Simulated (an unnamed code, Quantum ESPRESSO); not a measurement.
# TlBi2 (P6/mmm): electron–phonon coupling with Quantum ESPRESSO, part 2 of 3

Each step names its level of theory.

So far, highest frequency, solved or plainly interpolated (cm⁻¹): step 3 (deformation potentials: PseudoDojo files, cutoff 897.976 …) 73.9. The relaxed cell has a = 5.626, c = 3.345 Å (conventional setting).

### Step 4. Ground state with pw.x

ph.x needs a tightly converged ground state on the same k mesh; the cell is that of the step before.

This step: DFT PBEsol, scalar-relativistic, plane waves, PseudoDojo norm-conserving pseudopotentials (Quantum ESPRESSO 7.5).

Input file pw.in:

```
&control
   calculation = 'scf'
   prefix = 'x'
   outdir = './tmp'
   pseudo_dir = './pseudo'
   tprnfor = .true.
   tstress = .true.
/
&system
   ibrav = 4
   celldm(1) = 10.63100635
   celldm(3) = 0.59452007
   nat = 3
   ntyp = 2
   ecutwfc = 66.0
   ecutrho = 264.0
   occupations = 'smearing'
   smearing = 'fd'
   degauss = 0.00734986
   nbnd = 34
/
&electrons
   conv_thr = 1.0d-11
   mixing_beta = 0.5
/
ATOMIC_SPECIES
 Tl    204.3800  Tl.upf
 Bi    208.9804  Bi.upf
ATOMIC_POSITIONS crystal
 Tl     0.000000000   0.000000000   0.000000000
 Bi     0.666666667   0.333333333   0.500000000
 Bi     0.333333333   0.666666667   0.500000000
K_POINTS automatic
 4 4 6 0 0 0
```

Run with:

```bash
$ OMP_NUM_THREADS=1 mpirun -n 8 pw.x -nk 8 -in pw.in > pw.x.log
```

The log of the run:

```text
Program PWSCF v.7.5

     This program is part of the open-source Quantum ESPRESSO suite
     for quantum simulation of materials; please cite
         "P. Giannozzi et al., J. Phys.:Condens. Matter 21 395502 (2009);
         "P. Giannozzi et al., J. Phys.:Condens. Matter 29 465901 (2017);
         "P. Giannozzi et al., J. Chem. Phys. 152 154105 (2020);
     in publications or presentations arising from this work. More details at

     G-vector sticks info
     --------------------
     sticks:   dense  smooth     PW     G-vecs:    dense   smooth      PW
     Sum        2053    2053    595                44829    44829    6899

     Using Slab Decomposition

     bravais-lattice index     =            4
     lattice parameter (alat)  =      10.6310  a.u.
     unit-cell volume          =     618.6148 (a.u.)^3
     number of atoms/cell      =            3
     number of atomic types    =            2
     number of electrons       =        43.00
     number of Kohn-Sham states=           34
     kinetic-energy cutoff     =      66.0000  Ry
     charge density cutoff     =     264.0000  Ry
     scf convergence threshold =      1.0E-11
     mixing beta               =       0.5000
     number of iterations used =            8  plain     mixing
     Exchange-correlation= PBESOL
                           (   1   4  10   8   0   0   0)

     celldm(1)=  10.631006  celldm(2)=   0.000000  celldm(3)=   0.594520
     celldm(4)=   0.000000  celldm(5)=   0.000000  celldm(6)=   0.000000

     crystal axes: (cart. coord. in units of alat)
               a(1) = (   1.000000   0.000000   0.000000 )
               a(2) = (  -0.500000   0.866025   0.000000 )
               a(3) = (   0.000000   0.000000   0.594520 )

     reciprocal axes: (cart. coord. in units 2 pi/alat)
               b(1) = (  1.000000  0.577350 -0.000000 )
               b(2) = (  0.000000  1.154701  0.000000 )
               b(3) = (  0.000000 -0.000000  1.682029 )

     PseudoPot. # 1 for Tl read from file:
     ./pseudo/Tl.upf
     Pseudo is Norm-conserving + core correction, Zval = 13.0
     Using radial grid of 2008 points,  6 beta functions with:
                l(1) =   0
                l(2) =   0
                l(3) =   1
                l(4) =   1
                l(5) =   2
                l(6) =   2

     PseudoPot. # 2 for Bi read from file:
     ./pseudo/Bi.upf
     Pseudo is Norm-conserving + core correction, Zval = 15.0
     Using radial grid of 1472 points,  6 beta functions with:
                l(1) =   0
                l(2) =   0
                l(3) =   1
                l(4) =   1
                l(5) =   2
                l(6) =   2

     atomic species   valence    mass     pseudopotential
     Tl               13.00   204.38000     Tl( 1.00)
     Bi               15.00   208.98040     Bi( 1.00)

     24 Sym. Ops., with inversion, found

   Cartesian axes

     site n.     atom                  positions (alat units)
         1        Tl     tau(   1) = (   0.0000000   0.0000000   0.0000000  )
         2        Bi     tau(   2) = (   0.5000000   0.2886751   0.2972600  )
         3        Bi     tau(   3) = (  -0.0000000   0.5773503   0.2972600  )

     number of k points=    16  Fermi-Dirac smearing, width (Ry)=  0.0073
                       cart. coord. in units 2pi/alat
        k(    1) = (   0.0000000   0.0000000   0.0000000), wk =   0.0208333
        k(    2) = (   0.0000000   0.0000000   0.2803382), wk =   0.0416667
        k(    3) = (   0.0000000   0.0000000   0.5606763), wk =   0.0416667
        k(    4) = (   0.0000000   0.0000000  -0.8410145), wk =   0.0208333
        k(    5) = (   0.0000000   0.2886751   0.0000000), wk =   0.1250000
        k(    6) = (   0.0000000   0.2886751   0.2803382), wk =   0.2500000
        k(    7) = (   0.0000000   0.2886751   0.5606763), wk =   0.2500000
        k(    8) = (   0.0000000   0.2886751  -0.8410145), wk =   0.1250000
        k(    9) = (   0.0000000  -0.5773503   0.0000000), wk =   0.0625000
        k(   10) = (   0.0000000  -0.5773503   0.2803382), wk =   0.1250000
        k(   11) = (   0.0000000  -0.5773503   0.5606763), wk =   0.1250000
        k(   12) = (   0.0000000  -0.5773503  -0.8410145), wk =   0.0625000
        k(   13) = (   0.2500000   0.4330127   0.0000000), wk =   0.1250000
        k(   14) = (   0.2500000   0.4330127   0.2803382), wk =   0.2500000
        k(   15) = (   0.2500000   0.4330127   0.5606763), wk =   0.2500000
        k(   16) = (   0.2500000   0.4330127  -0.8410145), wk =   0.1250000

     Dense  grid:    44829 G-vectors     FFT dimensions: (  60,  60,  36)

     Initial potential from superposition of free atoms

     starting charge      42.9940, renormalised to      43.0000
     Starting wfcs are   27 randomized atomic wfcs +    7 random wfcs

     Self-consistent Calculation

     iteration #  1     ecut=    66.00 Ry     beta= 0.50
     Davidson diagonalization with overlap
     ethr =  1.00E-02,  avg # of iterations =  4.7

     Threshold (ethr) on eigenvalues was too large:
     Diagonalizing with lowered threshold

     Davidson diagonalization with overlap
     ethr =  2.05E-05,  avg # of iterations =  9.4

     total energy              =    -449.08669243 Ry
     estimated scf accuracy    <       0.00913556 Ry

     iteration #  2     ecut=    66.00 Ry     beta= 0.50
     Davidson diagonalization with overlap
     ethr =  2.12E-05,  avg # of iterations =  2.0

     total energy              =    -449.08813258 Ry
     estimated scf accuracy    <       0.00089882 Ry

     iteration #  3     ecut=    66.00 Ry     beta= 0.50
     Davidson diagonalization with overlap
     ethr =  2.09E-06,  avg # of iterations =  2.8

     total energy              =    -449.08822850 Ry
     estimated scf accuracy    <       0.00014783 Ry

     iteration #  4     ecut=    66.00 Ry     beta= 0.50
     Davidson diagonalization with overlap
     ethr =  3.44E-07,  avg # of iterations =  1.6

     total energy              =    -449.08823794 Ry
     estimated scf accuracy    <       0.00001238 Ry

     iteration #  5     ecut=    66.00 Ry     beta= 0.50
     Davidson diagonalization with overlap
     ethr =  2.88E-08,  avg # of iterations =  1.5

     total energy              =    -449.08823874 Ry
     estimated scf accuracy    <       0.00000023 Ry

     iteration #  6     ecut=    66.00 Ry     beta= 0.50
     Davidson diagonalization with overlap
     ethr =  5.28E-10,  avg # of iterations =  3.3

     total energy              =    -449.08823880 Ry
     estimated scf accuracy    <       0.00000002 Ry

     iteration #  7     ecut=    66.00 Ry     beta= 0.50
     Davidson diagonalization with overlap
     ethr =  5.40E-11,  avg # of iterations =  2.0

     total energy              =    -449.08823880 Ry
     estimated scf accuracy    <          7.4E-10 Ry

     iteration #  8     ecut=    66.00 Ry     beta= 0.50
     Davidson diagonalization with overlap
     ethr =  1.72E-12,  avg # of iterations =  2.4

     total energy              =    -449.08823880 Ry
     estimated scf accuracy    <          3.7E-11 Ry

     iteration #  9     ecut=    66.00 Ry     beta= 0.50
     Davidson diagonalization with overlap
     ethr =  1.00E-13,  avg # of iterations =  2.3

     End of self-consistent calculation

          k = 0.0000 0.0000 0.0000 (  5591 PWs)   bands (ev):

   -11.6696 -11.5738 -11.5738 -11.5560 -11.4900 -11.4900 -11.4798 -11.4798
   -11.4318 -11.4318  -1.7814  -0.5287  -0.2017  -0.2017  -0.0433  -0.0433
     1.4186   5.2162   8.0350   8.0350   9.2959   9.2959  13.6432  17.0055
    17.9708  18.1475  18.1475  20.3827  22.2600  22.3963  22.3963  22.4656
    22.7007  23.2527

          k = 0.0000 0.0000 0.2803 (  5591 PWs)   bands (ev):

   -11.6171 -11.5720 -11.5720 -11.5098 -11.5098 -11.4986 -11.4781 -11.4781
   -11.4481 -11.4481  -1.4592  -0.3666  -0.1855  -0.1855  -0.1154  -0.1154
     1.7155   5.4166   8.3321   8.3321   9.7546   9.7546  11.0999  14.3111
    17.2100  17.6975  17.6975  19.4071  19.4071  21.3521  21.3521  21.3546
    22.6034  22.8501

          k = 0.0000 0.0000 0.5607 (  5602 PWs)   bands (ev):

   -11.5683 -11.5683 -11.5490 -11.5490 -11.5119 -11.4819 -11.4819 -11.4734
   -11.4734 -11.3828  -0.6179  -0.2536  -0.2536  -0.1537  -0.1537  -0.0431
     2.4865   5.5543   8.8618   9.0636   9.0636  10.9862  11.0545  11.0545
    13.2987  15.5446  15.5446  16.6773  16.6773  21.7466  21.7466  23.5528
    23.5836  25.0036

          k = 0.0000 0.0000-0.8410 (  5644 PWs)   bands (ev):

   -11.5688 -11.5688 -11.5660 -11.5660 -11.4974 -11.4974 -11.4724 -11.4724
   -11.4593 -11.3246  -0.3199  -0.3199  -0.1380  -0.1380   0.0445   0.0676
     3.0368   4.9948   9.3228   9.5121   9.5502   9.5502  10.9184  12.8163
    12.8163  13.3109  13.3109  15.5212  15.5212  22.8530  22.8530  24.5562
    24.7787  24.9740

          k = 0.0000 0.2887 0.0000 (  5596 PWs)   bands (ev):

[...]
23.0650  23.5119

          k = 0.0000 0.2887 0.2803 (  5585 PWs)   bands (ev):

[...]
22.6891  23.0035

          k = 0.0000 0.2887 0.5607 (  5598 PWs)   bands (ev):

[...]
23.0362  24.1358

          k = 0.0000 0.2887-0.8410 (  5626 PWs)   bands (ev):

[...]
22.7043  23.9137

          k = 0.0000-0.5774 0.0000 (  5614 PWs)   bands (ev):

[...]
22.7147  23.3117

          k = 0.0000-0.5774 0.2803 (  5608 PWs)   bands (ev):

[...]
23.6677  23.9136

          k = 0.0000-0.5774 0.5607 (  5604 PWs)   bands (ev):

[...]
21.3169  23.6228

          k = 0.0000-0.5774-0.8410 (  5584 PWs)   bands (ev):

[...]
20.9298  21.6354

          k = 0.2500 0.4330 0.0000 (  5602 PWs)   bands (ev):

[...]
21.3237  24.0316

          k = 0.2500 0.4330 0.2803 (  5609 PWs)   bands (ev):

[...]
21.8014  23.7544

          k = 0.2500 0.4330 0.5607 (  5607 PWs)   bands (ev):

   -11.6310 -11.5780 -11.5567 -11.5431 -11.5283 -11.5027 -11.4740 -11.4141
   -11.4137 -11.3935  -0.4496  -0.3102  -0.1769  -0.1565  -0.0599   0.4802
     1.2993   5.0946   8.1718   9.3032   9.3941  10.1821  11.5054  13.7112
    14.4999  15.3343  15.4522  17.6194  19.2615  20.1276  20.7421  21.6524
    21.9627  21.9910

          k = 0.2500 0.4330-0.8410 (  5594 PWs)   bands (ev):

   -11.6283 -11.5768 -11.5708 -11.5469 -11.5261 -11.5201 -11.4898 -11.4084
   -11.3748 -11.3460  -0.4591  -0.3650  -0.1462  -0.1372   0.0901   1.0110
     1.8137   6.0955   7.5685   7.7531   8.1027  11.0399  11.4412  13.7349
    14.0216  14.5693  15.5145  17.3772  19.6791  19.7840  20.2418  20.5987
    21.7147  22.8801

     the Fermi energy is    11.2970 ev

!    total energy              =    -449.08823880 Ry
     estimated scf accuracy    <          5.0E-12 Ry
     smearing contrib. (-TS)   =      -0.00601048 Ry
     internal energy E=F+TS    =    -449.08222832 Ry

     The total energy is F=E-TS. E is the sum of the following terms:
     one-electron contribution =    -106.95063915 Ry
     hartree contribution      =      83.08686975 Ry
     xc contribution           =    -123.93135627 Ry
     ewald contribution        =    -301.28710265 Ry

     convergence has been achieved in   9 iterations

     Forces acting on atoms (cartesian axes, Ry/au):

     atom    1 type  1   force =     0.00000000    0.00000000    0.00000000
     atom    2 type  2   force =     0.00000000    0.00000000   -0.00000000
     atom    3 type  2   force =     0.00000000    0.00000000   -0.00000000

     Total force =     0.000000     Total SCF correction =     0.000000

     Computing stress (Cartesian axis) and pressure

          total   stress  (Ry/bohr**3)                   (kbar)     P=        4.69
   0.00003854  -0.00000000  -0.00000000            5.67       -0.00       -0.00
   0.00000000   0.00003854   0.00000000            0.00        5.67        0.00
   0.00000000   0.00000000   0.00001852            0.00        0.00        2.72

     Writing all to output data dir ./tmp/x.save/ :
     XML data file, charge density, pseudopotentials, collected wavefunctions

   JOB DONE.
```

This step gave:

- pressure: 0.4687 GPa

With these potentials, mesh and smearing the cell is at 0.47 GPa.

(Continued in part 3 of 3.)

[Logs are printed without paths, hosts, clocks, repeated set-up lines and the standing remarks that a program may print on its own settings, such as how far it seeks lower states.]

[Hosts, paths, dates, database ids (printed as entryN), source tags and the programs' standing remarks are cut or masked in the printed files.]
